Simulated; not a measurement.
# Simulated STM of honeycomb GaN on Ir(111)

Aim: Tersoff-Hamann images and vacuum spectra of honeycomb GaN on Ir(111).

Method: plane-wave DFT, PBE-D3(BJ), built-in PAW, in the first sound run; inputs show where later runs differ.

Report form: the programs' logs are mostly left out.

**1. Set-up**

The cell holds 22 atoms: 16 Ir, 3 N and 3 Ga. Its edges and angles: a = 5.560 Å, b = 5.560 Å, c = 26.651 Å, α = 90.0°, β = 90.0°, γ = 120.0°. Vacuum lies along c.

**2. Relaxation**

The structure is relaxed first, because levels and dipoles at a surface follow the positions of the outer atoms.

The input, input.yaml:

```yaml
crystal:
  lattice:
    - [5.5598830923, 0.0, 0.0]
    - [-2.7799415461, 4.815, 0.0]
    - [0.0, 0.0, 26.6510751011]
  atoms:
    - { symbol: Ir, position: [0.0, 0.0, 0.318936477] }
    - { symbol: Ir, position: [0.0, 0.5, 0.318936477] }
    - { symbol: Ir, position: [0.5, 0.0, 0.318936477] }
    - { symbol: Ir, position: [0.5, 0.5, 0.318936477] }
    - { symbol: Ir, position: [0.33333333, 0.16666667, 0.4021235539] }
    - { symbol: Ir, position: [0.33333333, 0.66666667, 0.4021235539] }
    - { symbol: Ir, position: [0.83333333, 0.16666667, 0.4021235539] }
    - { symbol: Ir, position: [0.83333333, 0.66666667, 0.4021235539] }
    - { symbol: Ir, position: [0.16666667, 0.33333333, 0.4853106307] }
    - { symbol: Ir, position: [0.16666667, 0.83333333, 0.4853106307] }
    - { symbol: Ir, position: [0.66666667, 0.33333333, 0.4853106307] }
    - { symbol: Ir, position: [0.66666667, 0.83333333, 0.4853106307] }
    - { symbol: Ir, position: [0.0, 0.0, 0.5684977076] }
    - { symbol: Ir, position: [0.0, 0.5, 0.5684977076] }
    - { symbol: Ir, position: [0.5, 0.0, 0.5684977076] }
    - { symbol: Ir, position: [0.5, 0.5, 0.5684977076] }
    - { symbol: "N", position: [0.5, 0.5, 0.681063523] }
    - { symbol: "N", position: [0.83333333, 0.16666667, 0.681063523] }
    - { symbol: "N", position: [0.16666667, 0.83333334, 0.681063523] }
    - { symbol: Ga, position: [0.5, 0.83333334, 0.681063523] }
    - { symbol: Ga, position: [0.83333333, 0.5, 0.681063523] }
    - { symbol: Ga, position: [0.16666667, 0.16666667, 0.681063523] }
kpoints:
  mp_grid: { grid: [6, 6, 1] }
hamiltonian:
  xc: pbe
  dispersion: d3bj
scf:
  occupations: { method: fermi_dirac, width: 0.1 }
  convergence: { dr2_threshold: 1.0e-08 }
efield:
  axis: 3
  dipole_correction: true
  ramp_position: 0.97
  ramp_width: 0.06
relax:
  f_tol: 0.015
  max_steps: 90
  constraints: [{ sites: [0, 1, 2, 3, 4, 5, 6, 7] }]
output:
  write_potential: true
  write_density: true
  volumetric_format: npy
```

The run is started by

```console
dft run input.yaml --threads 4 --pin off --max-ram 12288MiB --backend cpu --events-out ev --progress --plain --runs-dir out
```

It took 2.9 min on 4 threads of Intel Xeon Platinum 8488C (Sapphire Rapids), shared host; peak memory 3.1 GiB; 11 min of CPU time.

Relaxation path:

| step | energy less that of the first step (eV) | largest force component (eV/Å) |
| --- | --- | --- |
| 1 | 0.0000 | 0.6853 |
| 2 | -0.2859 | 0.9514 |
| 3 | -0.6435 | 0.5264 |
| 4 | -0.9581 | 0.7952 |
| 5 | -1.1492 | 0.3354 |
| 6 | -1.1669 | 0.2005 |
| 7 | -1.1808 | 0.0146 |

Forces are held to the 3 operations that the run works with; a distortion that breaks them can't arise in this run.

The atoms that moved most (Å):

| atom | dx | dy | dz | length |
| --- | --- | --- | --- | --- |
| N17 | 0.000 | 0.000 | -0.824 | 0.824 |
| Ga21 | 0.066 | 0.008 | -0.588 | 0.592 |
| Ga22 | -0.026 | -0.061 | -0.588 | 0.592 |
| Ga20 | -0.039 | 0.053 | -0.588 | 0.592 |
| Ir13 | 0.012 | 0.000 | -0.125 | 0.126 |
| Ir15 | -0.006 | -0.011 | -0.125 | 0.126 |
| Ir14 | -0.006 | 0.011 | -0.125 | 0.126 |
| N18 | 0.000 | 0.000 | -0.113 | 0.113 |

Final coordinates:

```cif
data_structure
_symmetry_space_group_name_H-M 'P 1'
_symmetry_Int_Tables_number 1
_cell_length_a 5.5599
_cell_length_b 5.5599
_cell_length_c 26.6511
_cell_angle_alpha 90.000
_cell_angle_beta 90.000
_cell_angle_gamma 120.000
_cell_volume 713.47
loop_
_atom_site_label
_atom_site_type_symbol
_atom_site_fract_x
_atom_site_fract_y
_atom_site_fract_z
_atom_site_occupancy
Ir1 Ir 0.00000 0.00000 0.31894 1
Ir2 Ir 0.00000 0.50000 0.31894 1
Ir3 Ir 0.50000 0.00000 0.31894 1
Ir4 Ir 0.50000 0.50000 0.31894 1
Ir5 Ir 0.33333 0.16667 0.40212 1
Ir6 Ir 0.33333 0.66667 0.40212 1
Ir7 Ir 0.83333 0.16667 0.40212 1
Ir8 Ir 0.83333 0.66667 0.40212 1
Ir9 Ir 0.16976 0.33320 0.48348 1
Ir10 Ir 0.16667 0.83333 0.48281 1
Ir11 Ir 0.66680 0.33657 0.48348 1
Ir12 Ir 0.66343 0.83024 0.48348 1
Ir13 Ir 0.00227 0.00005 0.56381 1
Ir14 Ir 0.99995 0.50222 0.56381 1
Ir15 Ir 0.49778 0.99773 0.56381 1
Ir16 Ir 0.50000 0.50000 0.56815 1
N17 N 0.50000 0.50000 0.65013 1
N18 N 0.83333 0.16667 0.67682 1
N19 N 0.16667 0.83333 0.67870 1
Ga20 Ga 0.49843 0.84440 0.65899 1
Ga21 Ga 0.84597 0.50157 0.65899 1
Ga22 Ga 0.15560 0.15403 0.65899 1
```

Numbers from this step:

```yaml
energy_at_zero_smearing: -203469.9178 eV
work_function_upper_face: 5.201 eV
work_function_lower_face: 5.493 eV
dipole_along_the_normal: 0.04327 e·Å
step_between_the_vacuum_levels: -0.2925 eV
```

The relaxation took 7 steps and lowered the energy by 1.2 eV; the largest force on the free atoms ends at 0.015 eV/Å.

The work function of the upper face is 5.20 eV.

**3. Band densities for the images**

This step: plane-wave DFT, PBE-D3(BJ), built-in PAW; Tersoff-Hamann images.

In the Tersoff-Hamann model the current follows the density of the states between the Fermi level and the bias, at the tip's place. That density is a faint tail, so the mesh is dense, empty bands are added and converged tightly, and narrow windows give the spectrum.

The input, input.yaml:

```yaml
crystal:
  lattice:
    - [5.5598830923, 0.0, 0.0]
    - [-2.7799415461, 4.815, 0.0]
    - [0.0, 0.0, 26.6510751011]
  atoms:
    - { symbol: Ir, position: [0.0, 0.0, 0.318936477] }
    - { symbol: Ir, position: [0.0, 0.5, 0.318936477] }
    - { symbol: Ir, position: [0.5, 0.0, 0.318936477] }
    - { symbol: Ir, position: [0.5, 0.5, 0.318936477] }
    - { symbol: Ir, position: [0.3333333333, 0.1666666667, 0.4021235539] }
    - { symbol: Ir, position: [0.3333333333, 0.6666666667, 0.4021235539] }
    - { symbol: Ir, position: [0.8333333333, 0.1666666667, 0.4021235539] }
    - { symbol: Ir, position: [0.8333333333, 0.6666666667, 0.4021235539] }
    - { symbol: Ir, position: [0.1697609137, 0.3331953301, 0.4834789701] }
    - { symbol: Ir, position: [0.1666666667, 0.8333333333, 0.4828086109] }
    - { symbol: Ir, position: [0.6668046699, 0.3365655836, 0.4834789701] }
    - { symbol: Ir, position: [0.6634344164, 0.8302390863, 0.4834789701] }
    - { symbol: Ir, position: [0.0022689049, 4.55501e-05, 0.5638050079] }
    - { symbol: Ir, position: [-4.55501e-05, 0.5022233548, 0.5638050079] }
    - { symbol: Ir, position: [0.4977766452, -0.0022689049, 0.5638050079] }
    - { symbol: Ir, position: [0.5, 0.5, 0.5681507543] }
    - { symbol: "N", position: [0.5, 0.5, 0.6501307779] }
    - { symbol: "N", position: [0.8333333333, 0.1666666667, 0.6768189868] }
    - { symbol: "N", position: [0.1666666667, 0.8333333333, 0.6787049737] }
    - { symbol: Ga, position: [0.4984330369, 0.8443988043, 0.6589912922] }
    - { symbol: Ga, position: [0.8459657674, 0.5015669631, 0.6589912922] }
    - { symbol: Ga, position: [0.1556011957, 0.1540342326, 0.6589912922] }
kpoints:
  mp_grid: { grid: [12, 12, 1] }
hamiltonian:
  xc: pbe
  dispersion: d3bj
scf:
  occupations: { method: fermi_dirac, width: 0.05 }
  convergence: { dr2_threshold: 1.0e-09 }
  n_extra_bands: 41
efield:
  axis: 3
  dipole_correction: true
  ramp_position: 0.97
  ramp_width: 0.06
output:
  band_densities:
    - { e_range: [-0.1, 0] }
    - { e_range: [-0.5, 0] }
    - { e_range: [-1.0, 0] }
    - { e_range: [0, 0.1] }
    - { e_range: [0, 0.5] }
    - { e_range: [0, 1.0] }
    - { e_range: [-2.0, -1.8] }
    - { e_range: [-1.8, -1.6] }
    - { e_range: [-1.6, -1.4] }
    - { e_range: [-1.4, -1.2] }
    - { e_range: [-1.2, -1.0] }
    - { e_range: [-1.0, -0.8] }
    - { e_range: [-0.8, -0.6] }
    - { e_range: [-0.6, -0.4] }
    - { e_range: [-0.4, -0.2] }
    - { e_range: [-0.2, 0.0] }
    - { e_range: [0.0, 0.2] }
    - { e_range: [0.2, 0.4] }
    - { e_range: [0.4, 0.6] }
    - { e_range: [0.6, 0.8] }
    - { e_range: [0.8, 1.0] }
    - { e_range: [1.0, 1.2] }
    - { e_range: [1.2, 1.4] }
    - { e_range: [1.4, 1.6] }
    - { e_range: [1.6, 1.8] }
    - { e_range: [1.8, 2.0] }
  band_residual_tolerance: 0.0001
  dos: { projected: true, e_range: [-5, 4] }
  write_potential: true
  write_density: true
  volumetric_format: npy
```

Wall time 2.1 min (4 threads); peak memory 5.5 GiB.

Numbers from this step:

- energy at zero smearing: -203469.8646 eV
- work function, upper face: 5.210 eV
- work function, lower face: 5.476 eV
- dipole along the normal: 0.03935 e·Å
- decay constant at -0.1 V: 1.244 Å⁻¹
- decay constant at -0.5 V: 1.281 Å⁻¹
- decay constant at -1 V: 1.307 Å⁻¹
- decay constant at +0.1 V: 1.225 Å⁻¹
- decay constant at +0.5 V: 1.182 Å⁻¹
- decay constant at +1 V: 1.159 Å⁻¹
- step between the vacuum levels: -0.2660 eV

Tip height over the top atom over a1 and a2. Constant current at the density 1.678e-05 e/Å^3, sample bias +1 V.

Values in Å, 12 rows by 16 columns, each cell a mean:
```
3.56 3.59 3.62 3.64 3.64 3.61 3.58 3.55 3.52 3.52 3.52 3.53 3.52 3.52 3.52 3.53
3.59 3.63 3.65 3.66 3.64 3.60 3.56 3.51 3.47 3.46 3.45 3.45 3.45 3.46 3.49 3.53
3.61 3.64 3.65 3.64 3.61 3.56 3.50 3.44 3.40 3.38 3.37 3.37 3.39 3.43 3.49 3.55
3.60 3.61 3.61 3.58 3.53 3.47 3.41 3.35 3.31 3.30 3.30 3.32 3.36 3.42 3.49 3.55
3.57 3.57 3.55 3.51 3.45 3.38 3.33 3.29 3.26 3.26 3.27 3.30 3.37 3.43 3.49 3.54
3.54 3.53 3.50 3.45 3.38 3.32 3.28 3.25 3.24 3.25 3.27 3.32 3.38 3.44 3.49 3.53
3.54 3.51 3.47 3.41 3.34 3.29 3.26 3.25 3.25 3.27 3.31 3.37 3.44 3.49 3.53 3.55
3.56 3.52 3.47 3.41 3.34 3.31 3.28 3.28 3.29 3.33 3.38 3.44 3.51 3.55 3.58 3.58
3.58 3.53 3.47 3.42 3.37 3.35 3.34 3.34 3.36 3.40 3.46 3.52 3.58 3.61 3.62 3.61
3.57 3.52 3.48 3.45 3.43 3.43 3.42 3.43 3.45 3.49 3.53 3.58 3.62 3.64 3.64 3.61
3.55 3.52 3.51 3.51 3.51 3.51 3.50 3.50 3.51 3.53 3.57 3.60 3.63 3.63 3.62 3.59
3.54 3.55 3.56 3.58 3.58 3.58 3.56 3.54 3.54 3.55 3.57 3.59 3.60 3.59 3.57 3.55
```
Columns: a1 from 0 to 0.95; rows upwards: a2 from 0 to 0.95.

Tip height over the top atom over a1 and a2. Constant current at the density 2.545e-06 e/Å^3, sample bias -0.1 V.

Ten even steps from '0' (3.10 Å) to '9' (3.77 Å):
```
66666666666777887776
66666666666667776666
66677666555555555555
66676665544444444455
66666654433333333445
66666543322222223345
66665433211111123345
66655432100000123455
66654321000000123456
66654321000001234566
77654321000012345677
77654321000123456778
87754321001234577888
88754321112345788999
88754322223457889999
87654333334567899999
87654433445678999999
77655444556778999998
76655555566788999988
66666666666778888877
```
Columns: a1 from 0 to 0.95; rows upwards: a2 from 0 to 0.95.

Tip height over the top atom over a1 and a2. Constant current at the density 8.000e-06 e/Å^3, sample bias -0.5 V.

Ten even steps from '_' (2.99 Å) to '@' (3.72 Å):
```
##%%%%%%@@@@%%%%%%##########%%%%########
##%%@@@@@@@@@@%%####****##########****##
%%%%@@@@@@@@%%%%##********************##
%%@@@@@@@@@@%%##**++++++========++++**##
%%@@@@@@@@%%##**++====--------====++**##
%%%%@@%%%%##**++==--::::::::::--==++**##
%%%%%%%%##**++==--::........::--==++**##
##%%####**++==--::..______..::--==++**##
######**++==--::..________..::--==++**##
####****++==::..__________..::==++****##
####****==--::..________..::--++****####
%%####**==--::..______..::--==**####%%%%
%%####**==--::........::--==**####%%%%%%
%%%%##**==--::::::::::--==**##%%%%@@@@@@
%%%%##**++==--------====**##%%%%@@@@@@@@
%%####**++==========++**####%%@@@@@@@@@@
%%##****++++++++++++****##%%@@@@@@@@@@@@
%%##******************##%%%%@@@@@@@@@@%%
########################%%%%@@@@@@@@%%%%
######%%%%%%%%%%########%%%%%%%%%%%%%%##
```
Columns: a1 from 0 to 0.95; rows upwards: a2 from 0 to 0.95.

Tip height over the top atom over a1 and a2. Constant current at the density 1.476e-05 e/Å^3, sample bias -1 V.

Ten even steps from '_' (2.93 Å) to '@' (3.72 Å):
```
##%%%%@@@@@@@@%%%%######################
%%%%@@@@@@@@@@%%%%######################
%%@@@@@@@@@@@@%%####****************####
%%@@@@@@@@@@%%%%##**++++++++++++++**##%%
@@@@@@@@@@@@%%##**++====----====++**##%%
%%@@@@@@%%%%##**++==--::::::--==++**##%%
%%%%%%%%%%##**++==::::....::::--++**##%%
%%%%%%####**++--::....____..::==++**####
########**++==::..________..::==++**####
######**++==--::________..::--==++**####
######**++==::..________..::==++**######
%%####**++--::....____..::--++**####%%%%
%%####**++--::::....::::--++**####%%%%%%
%%####**++==--::::::--==++**####%%%%@@%%
%%####**++======--====++**####%%@@@@@@@@
%%####**++++++++++++++**####%%@@@@@@@@@@
%%####****************####%%%%@@@@@@@@%%
%%######################%%%%@@@@@@@@@@%%
########%%%%%%%%########%%%%%%@@@@%%%%%%
####%%%%%%@@%%%%%%######%%%%%%%%%%%%%%##
```
Columns: a1 from 0 to 0.95; rows upwards: a2 from 0 to 0.95.

Density over a1 and a2. Constant height 3.5 Å over the top atom, sample bias -0.5 V.

Ten even steps from '0' (0.27 × 1e-5 e/Å³) to '9' (1.49 × 1e-5 e/Å³):
```
55677776554455665544
56788876544444444444
67899876443333333344
67898765432222222345
67887654321111112345
67776543211000112345
66665432100000012345
55544321000000012344
55443210000000012344
54432110000000112344
54432100000000123445
55432100000001234556
65432100000012345677
76432110001123467888
76432111111234678998
75432222222345789998
65433333333456899998
54444444444457899987
54445555444567888876
55566666555556777655
```
Columns: a1 from 0 to 0.95; rows upwards: a2 from 0 to 0.95.

The local density of states 4 A over the top atom by energy, zero at the Fermi level; values in e/(Å³ eV):

| energy (eV) | mean over the cell | over N (atom 17) | over Ga (atom 20) |
| --- | --- | --- | --- |
| -1.90 | 1.4e-6 | 3.0e-7 | 1.2e-6 |
| -1.70 | 1.7e-6 | 5.1e-7 | 1.5e-6 |
| -1.50 | 1.4e-6 | 3.4e-7 | 1.2e-6 |
| -1.30 | 1.4e-6 | 3.7e-7 | 1.2e-6 |
| -1.10 | 1.1e-6 | 1.9e-7 | 9.1e-7 |
| -0.90 | 1.3e-6 | 4.0e-7 | 1.1e-6 |
| -0.70 | 4.8e-6 | 1.5e-6 | 4.3e-6 |
| -0.50 | 4.3e-6 | 1.3e-6 | 3.7e-6 |
| -0.30 | 3.8e-6 | 1.7e-6 | 3.4e-6 |
| -0.10 | 5.7e-6 | 2.3e-6 | 5.1e-6 |
| -0.05 | 7.4e-6 | 3.5e-6 | 6.7e-6 |
| 0.05 | 6.1e-6 | 3.5e-6 | 5.6e-6 |
| 0.10 | 6.2e-6 | 3.6e-6 | 5.7e-6 |
| 0.30 | 7.1e-6 | 3.5e-6 | 6.6e-6 |
| 0.50 | 3.6e-6 | 2.4e-6 | 3.4e-6 |
| 0.70 | 4.6e-6 | 2.7e-6 | 4.3e-6 |
| 0.90 | 4.9e-6 | 4.3e-6 | 4.7e-6 |
| 1.10 | 4.4e-6 | 3.7e-6 | 4.2e-6 |
| 1.30 | 3.3e-6 | 3.2e-6 | 3.2e-6 |
| 1.50 | 1.3e-5 | 1.3e-5 | 1.2e-5 |
| 1.70 | 1.1e-5 | 1.4e-5 | 1.1e-5 |
| 1.90 | 6.2e-6 | 6.5e-6 | 6.2e-6 |

States from -0.1 to 0 eV. The planar mean of the window's density by height over the top atom:

| height over the top atom (Å) | planar mean of the window's density (e/Å³) |
| --- | --- |
| 1.50 | 3.1e-4 |
| 1.75 | 1.7e-4 |
| 2.00 | 9.6e-5 |
| 2.25 | 5.3e-5 |
| 2.50 | 2.9e-5 |
| 2.75 | 1.6e-5 |
| 3.00 | 8.7e-6 |
| 3.25 | 4.7e-6 |
| 3.50 | 2.5e-6 |
| 3.75 | 1.4e-6 |
| 4.00 | 7.4e-7 |
| 4.25 | 3.9e-7 |
| 4.50 | 2.1e-7 |
| 4.75 | 1.1e-7 |
| 5.00 | 6.0e-8 |
| 5.25 | 3.2e-8 |
| 5.50 | 1.7e-8 |
| 5.75 | 9.3e-9 |
| 6.00 | 5.0e-9 |
| 6.25 | 2.7e-9 |
| 6.50 | 1.4e-9 |
| 6.75 | 7.8e-10 |
| 7.00 | 4.2e-10 |

Projected DOS per atom over height of the atomic layer and energy from the Fermi level. Layers: Ir4 Ir4 Ir4 Ir4 Ga3N N2 from below.

Ten even steps from '_' (0.08 states/eV) to '@' (2.11 states/eV), each cell a mean:
```
________..__
____________
____________
____________
..____..____
..____..____
::....::____
++####++____
++**##==____
##++==++__..
++----++__::
##++==##__::
##====**__..
**----==__--
**====**..==
%%----**::**
@@====**__::
%%####%%..--
**%%@@%%..--
++++++**::::
--==--::....
==++++++..::
```
Columns: height of the atomic layer (Å) from 8.5 to 18.1 (not evenly spaced); rows upwards: energy from the Fermi level (eV) from -4.97 to 3.92.

Band density in the ca plane at fractional y = 0.500, with atoms of Ir and N and Ga within 0.2 Å of it.

Values in Å⁻³, 8 rows by 16 columns, each cell a mean:
```
0.049 0.014 0.002 0.001 0.003 0.002 0.031 0.030 0.005 0.002 0.000 0.000 0.000 0.000 0.000 0.000
0.006 0.003 0.010 0.005 0.011 0.006 0.005 0.006 0.002 0.002 0.000 0.000 0.000 0.000 0.000 0.000
0.015 0.005 0.007 0.003 0.007 0.005 0.009 0.011 0.001 0.002 0.001 0.000 0.000 0.000 0.000 0.000
0.060 0.013 0.001 0.000 0.001 0.002 0.026 0.034 0.005 0.010 0.001 0.000 0.000 0.000 0.000 0.000
0.052 0.013 0.002 0.001 0.002 0.003 0.026 0.032 0.004 0.007 0.001 0.000 0.000 0.000 0.000 0.000
0.006 0.003 0.010 0.005 0.009 0.007 0.004 0.006 0.001 0.001 0.000 0.000 0.000 0.000 0.000 0.000
0.014 0.004 0.008 0.005 0.008 0.004 0.010 0.012 0.002 0.000 0.000 0.000 0.000 0.000 0.000 0.000
0.053 0.012 0.001 0.001 0.001 0.001 0.033 0.035 0.006 0.000 0.000 0.000 0.000 0.000 0.000 0.000
```
Columns run along c (16.0 Å, from fractional 0.31 to 0.91 of the cell), rows up along a (5.6 Å). Atoms in or near the plane, at fractional coordinates: Ir at (0.32, 0.00), Ir at (0.32, 0.50), Ir at (0.56, 0.00), Ir at (0.57, 0.50), N at (0.65, 0.50), Ga at (0.66, 0.85).

Band density in the ca plane at fractional y = 0.500, with atoms of Ir and N and Ga within 0.2 Å of it.

Values in Å⁻³, 8 rows by 16 columns, each cell a mean:
```
0.02 0.01 0.00 0.01 0.02 0.15 0.10 0.02 0.01 0.00 0.00 0.00 0.00 0.00 0.00 0.00
0.01 0.04 0.01 0.05 0.02 0.03 0.02 0.01 0.01 0.00 0.00 0.00 0.00 0.00 0.00 0.00
0.01 0.03 0.01 0.04 0.02 0.04 0.03 0.00 0.01 0.00 0.00 0.00 0.00 0.00 0.00 0.00
0.03 0.01 0.00 0.01 0.01 0.11 0.09 0.03 0.03 0.00 0.00 0.00 0.00 0.00 0.00 0.00
0.02 0.01 0.00 0.01 0.01 0.10 0.09 0.02 0.02 0.00 0.00 0.00 0.00 0.00 0.00 0.00
0.01 0.04 0.02 0.05 0.02 0.02 0.02 0.00 0.00 0.00 0.00 0.00 0.00 0.00 0.00 0.00
0.01 0.03 0.01 0.04 0.01 0.05 0.03 0.01 0.00 0.00 0.00 0.00 0.00 0.00 0.00 0.00
0.02 0.01 0.00 0.01 0.02 0.17 0.13 0.02 0.00 0.00 0.00 0.00 0.00 0.00 0.00 0.00
```
Columns run along c (16.0 Å, from fractional 0.35 to 0.95 of the cell), rows up along a (5.6 Å). Atoms in or near the plane, at fractional coordinates: Ir at (0.56, 0.00), Ir at (0.57, 0.50), N at (0.65, 0.50), Ga at (0.66, 0.85).

(Continued in part 2 of 2.)

[Logs are printed without paths, hosts, clocks, repeated set-up lines and the standing remarks that a program may print on its own settings, such as how far it seeks lower states.]

[Hosts, paths, dates, database ids (printed as entryN), source tags and the programs' standing remarks are cut or masked in the printed files.]
